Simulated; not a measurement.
# From PBEsol to G0W0: Ge7H2 (hydrogen-terminated (110) film, 7 layers)

Aim: the quasiparticle gap of Ge7H2 (hydrogen-terminated (110) film, 7 layers), starting from PBEsol.

Program: an electronic-structure code. Level of theory: PBEsol, then G0W0 on it, plane waves, PAW. Results are calculated unless marked as measured.

**1. The starting structure**

The cell holds 18 atoms: 14 Ge and 4 H. Cell: a = 4.001 Å, b = 5.658 Å, c = 52.200 Å, α = 90.0°, β = 90.0°, γ = 90.0°. It derives from Ge. Vacuum lies along c.

The structure was relaxed with PBEsol (ions only). The runs that relaxed it are not among those shown. The Coulomb interaction is cut off across the vacuum.

**2. Bands along the symmetry lines**

The cheap functional maps the bands first; the places of the edges decide which points the dearer methods must see.

This step: DFT, PBEsol, plane waves, PAW; PAW set soft_1.

input.yaml

```yaml
crystal:
  lattice:
    - [4.000810168, 0.0, 0.0]
    - [0.0, 5.658, 0.0]
    - [0.0, 0.0, 52.2]
  atoms:
    - { symbol: Ge, position: [0.0, 0.002935227, 0.3854004687] }
    - { symbol: Ge, position: [0.0, 0.7500073154, 0.423252716] }
    - { symbol: Ge, position: [0.5, 0.4999926846, 0.423252716] }
    - { symbol: Ge, position: [0.5, 0.247064773, 0.3854004687] }
    - { symbol: Ge, position: [0.0, -0.0002189843, 0.4615857768] }
    - { symbol: Ge, position: [0.0, 0.7502259622, 0.5] }
    - { symbol: Ge, position: [0.5, 0.4997740378, 0.5] }
    - { symbol: Ge, position: [0.5, 0.2502189843, 0.4615857768] }
    - { symbol: Ge, position: [0.0, -0.0002189843, 0.5384142232] }
    - { symbol: Ge, position: [0.0, 0.7500073154, 0.576747284] }
    - { symbol: Ge, position: [0.5, 0.4999926846, 0.576747284] }
    - { symbol: Ge, position: [0.5, 0.2502189843, 0.5384142232] }
    - { symbol: Ge, position: [0.0, 0.002935227, 0.6145995313] }
    - { symbol: Ge, position: [0.5, 0.247064773, 0.6145995313] }
    - { symbol: H, position: [0.0, 0.8436491525, 0.3611881682] }
    - { symbol: H, position: [0.5, 0.4063508475, 0.3611881682] }
    - { symbol: H, position: [0.0, 0.8436491525, 0.6388118318] }
    - { symbol: H, position: [0.5, 0.4063508475, 0.6388118318] }
  periodic: [true, true, false]
kpoints:
  mp_grid: { grid: [6, 4, 1] }
  band_path:
    path: [[0, 0, 0], [0.5, 0, 0], [0.5, 0.5, 0], [0, 0.5, 0], [0, 0, 0]]
    npoints: 10
hamiltonian:
  xc: pbesol
  pseudopotentials: { kind: paw, paw: { folder: soft_1 }, xc_functional: pbe }
scf:
  occupations: { method: fermi_dirac, width: 0.02 }
  n_extra_bands: 10
output:
  eigenvalues: true
  write_density: true
  write_potential: true
  elf: true
  volumetric_format: npy
```

Command:

```sh
dft run input.yaml --threads 3 --pin off --max-ram 92160MiB --backend cuda --events-out ev --progress --plain --runs-dir out --devices 1 --max-vram 13GiB
```

Numbers of over 12 decimals in the logs are rounded to 6 here.

What it wrote:

```text
scf.n_extra_bands = 10 over 100 filled bands (N_el = 200.0): the run solves 110 bands
GPUs: using 1 of 1 available (devices: 1).
Engine: dft, x86_64-unknown-linux-gnu
Pseudopotentials: kind: paw
Pseudopotential: Ge, paw, valence charge 14, recommended cutoff 420 eV (normal), soft_1/Ge.paw
Pseudopotential: H, paw, valence charge 1, recommended cutoff 420 eV (normal), soft_1/H.paw
Functional definition: PBEsol
  exchange = pbesol_x
  correlation = pbesol_c
device memory: the entry about to start is reckoned to put 8.8 GiB on a device that reports 57.4 GiB free (of which the cap on the GPU budget leaves the run 13.0 GiB)
GPU FFT provider: cuFFT
GPU libraries: cuBLAS 13.8.2, cuFFT 12.4.0, cuSOLVER 12.3.4
Crystal: 18 atoms, lattice volume = 1181.630 Å³
Basis set: ecut = 420 eV, 23197 PW (Γ)
Bands: 110, of which v1, the nominal top of the filled ones, is band 100 counted from 1 (99 counted from 0)
Symmetry: 8 space group operations
Space group: Pmma (ITA 51), of the structure as read, at distance tolerance 1.1e-4 Å
k-points: 12 of 24
Non-local potential: Ge, projectors of the file, l = 0: 2, l = 1: 2, l = 2: 3, l = 3: 1
Non-local potential: H, projectors of the file, l = 0: 2, l = 1: 1
PAW form: soft (Blöchl's): semilocal exchange-correlation on the pseudo side does not see the compensation charge
PAW frozen core: Ge, regenerated for the run's functional, and the local potential with it (the file was generated under x = pbe(κ = 0.804, μ = 0.219515), c = pbe(β = 0.066725))
PAW one-centre angular grid: Ge, 590 points (default); XC on 64 Gauss nodes
PAW one-centre angular grid: H, 110 points (default); XC on 64 Gauss nodes
Initial density: superposition of atomic densities (neutral atoms: chi_scale 0, normalization atom)
Initial wavefunctions: pseudopotential atomic-orbital guess
GPU buffer pool allocated for 388800 grid points (all kernels)
GPU transforms: local potential and band sums: pruned to the plane-wave sphere, on 27×40×360
Functional: x = pbesol(κ = 0.804, μ = 0.123457), c = pbesol(β = 0.046)
iter 1 solved again at ethr=2.80e-3 eV; its pass at ethr=3.10e-3 eV (dr2=5.61e0 eV) is discarded
SCF iter   1: F=—  HF=-59611.780103 eV  |F-HF|=—  |Δ(HF+E_count)|=         —  Δρ=2.39e-2  dr2=5.57e0  ethr=2.80e-3  ⟨swp⟩=1.0  Hψ=7564  notcnv=0
preconditioner: auto → Resta (q_TF=auto, 2.029 Å⁻¹)  ε∞=1.5  [insulator: Δε(μ)=0.575 eV  Ē_g=20.984 eV  σ=0.020 eV  W_gap=1.00  n_scr=176 (ndim 8)  ℏωp=15.3 eV  f_vac=0.680  D(μ)=0.00/eV (n_scr^D=0)  ε∞_Penn≈1.5  vacuum switching on, ρ_ref=3.2e-2 e/Å³]
SCF iter   2: F=—  HF=-59610.704838 eV  |F-HF|=—  |Δ(HF+E_count)|=    1.08e0  Δρ=1.12e-2  dr2=1.26e0  ethr=2.78e-3  ⟨swp⟩=2.8  Hψ=1690  notcnv=0
SCF iter   3: F=—  HF=-59610.680543 eV  |F-HF|=—  |Δ(HF+E_count)|=   2.43e-2  Δρ=3.14e-3  dr2=2.03e0  ethr=6.28e-4  ⟨swp⟩=3.8  Hψ=2181  notcnv=0  defer=41
SCF iter   4: F=—  HF=-59610.454595 eV  |F-HF|=—  |Δ(HF+E_count)|=   2.26e-1  Δρ=1.32e-3  dr2=5.12e-2  ethr=6.28e-4  ⟨swp⟩=3.9  Hψ=1990  notcnv=0  defer=39
SCF iter   5: F=—  HF=-59610.449133 eV  |F-HF|=—  |Δ(HF+E_count)|=   5.46e-3  Δρ=6.69e-4  dr2=3.80e-3  ethr=2.56e-5  ⟨swp⟩=3.5  Hψ=2093  notcnv=0  defer=42
SCF iter   6: F=—  HF=-59610.449868 eV  |F-HF|=—  |Δ(HF+E_count)|=   7.35e-4  Δρ=2.08e-4  dr2=3.57e-4  ethr=1.90e-6  ⟨swp⟩=3.0  Hψ=1734  notcnv=0  defer=42
SCF iter   7: F=—  HF=-59610.449837 eV  |F-HF|=—  |Δ(HF+E_count)|=   3.14e-5  Δρ=4.83e-5  dr2=2.07e-5  ethr=1.78e-7  ⟨swp⟩=2.9  Hψ=1785  notcnv=0  defer=42
SCF iter   8: F=—  HF=-59610.450248 eV  |F-HF|=—  |Δ(HF+E_count)|=   4.12e-4  Δρ=1.35e-5  dr2=1.83e-6  ethr=1.04e-8  ⟨swp⟩=3.2  Hψ=2714  notcnv=0  defer=42
SCF iter   9: F=—  HF=-59610.450250 eV  |F-HF|=—  |Δ(HF+E_count)|=   2.08e-6  Δρ=4.40e-6  dr2=4.11e-7  ethr=9.17e-10  ⟨swp⟩=2.8  Hψ=2520  notcnv=0  defer=42
SCF iter  10: F=-59610.450250 eV  HF=-59610.450250 eV  |F-HF|=4.32e-8  |Δ(HF+E_count)|=   1.23e-7  Δρ=1.14e-6  dr2=4.65e-8  ethr=5.00e-11  ⟨swp⟩=14.2  Hψ=5176  notcnv=0
SCF 1 converged in 10 iterations: F = -59610.450250 eV  dr2 = 4.65e-8
  greatest PAW one-centre occupation: 0.998 electrons in one spin orbital (limit 2), on the Ge atom at site 13 (counted from 0), in its partial waves of l = 2
device memory: the entry about to start is reckoned to put 7.4 GiB on a device that reports 66.6 GiB free (of which the cap on the GPU budget leaves the run 12.9 GiB)
NSCF: frozen V_eff on 41 k-points
WARN: The output density's exchange-correlation potential varies sharply where the density is thin. Do not read a vacuum level from v_tot or v_xc, or from such a field of the output density. On a cell that repeats whose density bears no net charge and no dipole along the vacuum's axis use v_es (v_loc + v_h of the components); under efield.dipole_correction with no amplitude use v_es + v_field, which holds any externa [...]
SCF converged after 10 iterations
Free energy (F): -59610.450250 eV
Harris-Foulkes:  -59610.450250 eV  (|F-HF|=4.32e-8)
Internal energy: -59610.450250 eV  (E = F + TS)
E sigma→0 (E₀):  -59610.450250 eV
Entropy (-TS):   -0.000000 eV (-0.000 meV/atom)
Fermi energy:    -3.958331 eV
--- Per-component energies (eV) ---
  E_band       = -4618.020725
  E_kinetic    = 1350.815492
  E_local      = -1361738.310878  (includes V_loc(G=0)·N_el)
  E_nonlocal   = 3079.413897
  E_hartree    = 678870.929428
  E_xc         = -1027.264666
  E_vxc        = -953.940172  (∫ρ·V_xc dr)
  E_paw        = -27622.159538  (= ΣΔE_a)
  E_vpaw       = -4097.786984  (= ΣTr[D̂ρ^β])
  E_aug_tail   = -0.003320  (compensation charges beyond the density's cutoff)
  E_ewald      = 647463.278206
  E_core_change = 12.851129  (= ΣΔE_core)
  E_smearing   = -0.000000  (= −TS)
  E_closure    = -0.000000  (closes the sum)
  Σ components = -59610.450250   (vs F -59610.450250, Δ=0.00e0)
--- Band table (eV; the first three rows and the last of 12) ---
  k-point 0: bands = [... 96 lower, -5.0072, -4.6399, -4.5011, -4.1997, -3.3415, -3.3343, -3.0374, -2.8143, ... 6 higher]
  k-point 1: bands = [... 96 lower, -5.1955, -5.0057, -5.0004, -4.9755, -3.3171, -3.2834, -3.1956, -2.8285, ... 6 higher]
  k-point 2: bands = [... 96 lower, -5.6814, -5.6200, -5.6174, -5.5416, -3.7169, -3.5338, -3.0381, -2.7974, ... 6 higher]
  k-point 11: bands = [... 96 lower, -6.1227, -6.1227, -5.7638, -5.7638, -3.2942, -3.2942, -2.0101, -2.0101, ... 6 higher]
```

It took 15 s on 1 × NVIDIA H100 80GB HBM3 (shared by 6 runs) with 3 threads of AMD EPYC 7R13 (Zen 3), shared host; peak memory 1.6 GiB; 13 s of CPU time.

The column dr2 measures how far the density is from self-consistency, as an energy; F and HF (Harris–Foulkes) agree once it is small.

This step gave:

| Item | Value |
| --- | --- |
| filled bands | 100 |
| gap | 0.4828 eV |
| valence top at | Γ |
| conduction bottom at | Y |
| least direct gap | 0.8583 eV |
| cell height | 52.2 Å |
| thickness between outer atoms | 14.49 Å |
| ionisation potential (top face) | 4.200 eV |
| electron affinity (top face) | 3.717 eV |

The gap is indirect, with the least direct gap 0.38 eV higher.

Electronic bands along the path, in eV, zero at the top of the highest nominally filled band:

```
  point  band 97  band 98  band 99  band 100  band 101  band 102  band 103  band 104
      Γ    -0.81    -0.44    -0.30      0.00      0.86      0.87      1.16      1.39
halfway    -1.95    -1.93    -1.70     -0.94      1.25      1.30      1.80      2.13
      X    -2.65    -2.65    -1.87     -1.87      1.01      1.01      1.11      1.11
halfway    -2.35    -2.35    -1.84     -1.84      1.50      1.50      1.57      1.57
      S    -1.92    -1.92    -1.56     -1.56      0.91      0.91      2.19      2.19
halfway    -1.63    -1.59    -1.50     -1.47      1.91      1.93      1.99      2.08
      Y    -1.48    -1.42    -1.42     -1.34      0.48      0.67      1.16      1.40
halfway    -1.00    -0.81    -0.80     -0.78      0.88      0.92      1.00      1.37
      Γ    -0.81    -0.44    -0.30      0.00      0.86      0.87      1.16      1.39
```

Electrostatic potential energy in the cb plane at fractional x = 0.000, with atoms of Ge and H within 0.2 Å of it. With pseudopotentials it is smooth inside the atoms' cores, unlike the true potential.

Values in eV, 8 rows by 16 columns, each cell a mean:
```
-15 -15 -13 -25 -16 -15 -13 -25 -19  -4   0   0   0   0   0   0
-13 -24 -17  -9 -13 -24 -17  -8 -14  -6   0   0   0   0   0   0
 -9 -25 -14  -2  -9 -25 -14  -1  -1  -1   0   0   0   0   0   0
 -3  -8  -4  -1  -2  -8  -4  -1   0   0   0   0   0   0   0   0
 -1  -1  -1  -1  -1  -1  -1  -1   0   0   0   0   0   0   0   0
 -1  -1  -1  -2  -1  -1  -1  -2  -1   0   0   0   0   0   0   0
 -6  -1  -4 -14  -6  -1  -4 -15  -6  -1   0   0   0   0   0   0
-16  -2 -11 -24 -16  -2 -12 -24 -16  -1   0   0   0   0   0   0
```
Columns run along c (16.0 Å, from fractional 0.47 to 0.78 of the cell; values clipped at the 3rd and 97th percentile), rows up along b (5.7 Å). Atoms in or near the plane, at fractional coordinates: Ge at (0.50, 0.75), Ge at (0.54, 0.00), Ge at (0.58, 0.75), Ge at (0.61, 0.00), H at (0.64, 0.84).

ELF in the cb plane at fractional x = 0.000, with atoms of Ge and H within 0.2 Å of it. It is the smooth field of the valence electrons, not physical close to the nuclei.

Ten even steps from '0' (0.00 × 1e-1) to '9' (9.98 × 1e-1), each cell a mean:
```
36654575311366545752114799974100000000000000
57643467533576434775337999997300000000000000
66421257644664212576458999998410000000000000
55324145544553241455348999996200000000000000
34322244311344222443114788741000000000000000
13443443100134434431000122100000000000000000
02344431000023444310000000000000000000000000
00123210000001232100000000000000000000000000
00001000000000010000000000000000000000000000
00000000000000000000000000000000000000000000
10000001122100000012222100000000000000000000
32000012344320000124444210000000000000000000
43100023444432000234444320000000000000000000
34311234322343112343223332100000000000000000
34543454232345434542322566531000000000000000
```
Columns run along c (16.0 Å, from fractional 0.47 to 0.78 of the cell), rows up along b (5.7 Å). Atoms in or near the plane, at fractional coordinates: Ge at (0.50, 0.75), Ge at (0.54, 0.00), Ge at (0.58, 0.75), Ge at (0.61, 0.00), H at (0.64, 0.84).

(Continued in part 2 of 2.)

[Paths, hosts, dates, memory and timing lines, banners, echoed tables and standing remarks are left out of the program output.]

[Logs are printed without paths, hosts, clocks, repeated set-up lines and the standing remarks that a program may print on its own settings, such as how far it seeks lower states.]

[Runs of the session that timed out or met a known fault of the program may be left out.]

[Cells called generated may have been cut or substituted from an entry of the Crystallography Open Database or the Materials Project.]

[Hosts, paths, dates, database ids (printed as entryN), source tags and the programs' standing remarks are cut or masked in the printed files.]
